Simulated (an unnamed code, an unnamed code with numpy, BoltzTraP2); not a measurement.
## LiTlI2 (invented, CuAu-ordered zincblende type): Seebeck coefficient, 900 K against p-type doping, fitted and tested on a withheld row

System: LiTlI2 (invented, CuAu-ordered zincblende type), 1 Li, 1 Tl and 2 I in the cell, space group P-4m2. Cell as run: a = 4.575, b = 4.575, c = 7.583 Å, angles 90.0, 90.0, 90.0°, 4 atoms. From the study “Band extrema and thermoelectric coefficients of LiTlI2 (invented, CuAu-ordered zincblende type)”.

Method: DFT LDA, scalar-relativistic, plane waves, PAW (unnamed code). Settings shared by all rows: cutoff 420 eV. Semilocal functionals usually give gaps that are too small, and light masses that are too light along with them. Spin–orbit coupling is left out, which can shift and split bands of the heavier elements. The structure was built on a prototype and is not known to exist; its stability against other structures was not tested.

Boltzmann transport in rigid bands with a constant relaxation time, without phonon drag. Mean of the diagonal.

Computed values, one withheld:

```csv
p-type doping (cm⁻³),"Seebeck coefficient, 900 K (μV/K)"
1.000e17,?
1.000e18,760.6
3.000e18,666.0
1.000e19,562.3
3.000e19,468.0
1.000e20,365.3
3.000e20,273.5
1.000e21,177.5
```

Fit the rows given and predict the Seebeck coefficient, 900 K at p-type doping = 1.000e17 cm⁻³.

**Law.** For a non-degenerate semiconductor the Seebeck coefficient moves by (k/e) ln 10 = 198 μV/K for each decade of carriers, a straight line in log10 n. Only rows with |S| over 200 μV/K (a picked bound, near the onset of degeneracy) and past any maximum of |S| are used. In symbols, S = c0 + c1 log10 n, with Seebeck coefficient, 900 K in μV/K.

**Fit.** Least squares on 6 rows: the means are 19.2385 for log10 n and 515.95 for the value; the sums about the means are Sxx = 4.34129 and Sxy = -854.747. So c1 = Sxy/Sxx = -196.888 and c0 = 515.95 − c1 × 19.2385 = 4303.77.

```csv
p-type doping (cm⁻³),log10 n,computed,fit,computed − fit
1.000e18,18,760.6,759.79,0.81
3.000e18,18.477,666.0,665.87,0.13
1.000e19,19,562.3,562.90,-0.60
3.000e19,19.477,468.0,468.98,-0.98
1.000e20,20,365.3,366.01,-0.71
3.000e20,20.477,273.5,272.09,1.41
```

The slope is -197 μV/K a decade, 99 % of the non-degenerate 198.

**Prediction.** At p-type doping = 1.000e17 cm⁻³, log10 n = 17, so the law predicts 956.67 μV/K. The computed value is 959.0 μV/K, 2.33 above the prediction (0.2 % of it). The row lies beyond the fitted rows, so this is an extrapolation. The miss is 2.7 times the rms residual of the fit, 0.86.

Wall times in the study that this comes from, which may hold more runs than are used here (unnamed code, LDA, LiTlI2, 4 atoms, cutoff 420 eV), all on 2 threads of Arm Neoverse V2, shared host:

| run | k-mesh | dense mesh | runs | wall time |
| --- | --- | --- | --- | --- |
| SCF | 4×4×4 | – | 1 | 3.3 s |
| cell relaxation | 4×4×4 | – | 1 | 18 s |
| cell relaxation | 6×6×4 | – | 2 | 20 to 56 s each |
| SCF, dense-mesh levels and bands, from a saved state | 6×6×4 | 12×12×8 | 1 | 48 s |
| SCF and states at listed k-points, from a saved state | 6×6×4 | – | 1 | 70 s |

[Launcher and loader lines and one remark on files are left out of these logs.]

[Logs are printed without paths, hosts, clocks, repeated set-up lines and the standing remarks that a program may print on its own settings, such as how far it seeks lower states.]

[Hosts, paths, dates, database ids (printed as entryN), source tags and the programs' standing remarks are cut or masked in the printed files.]
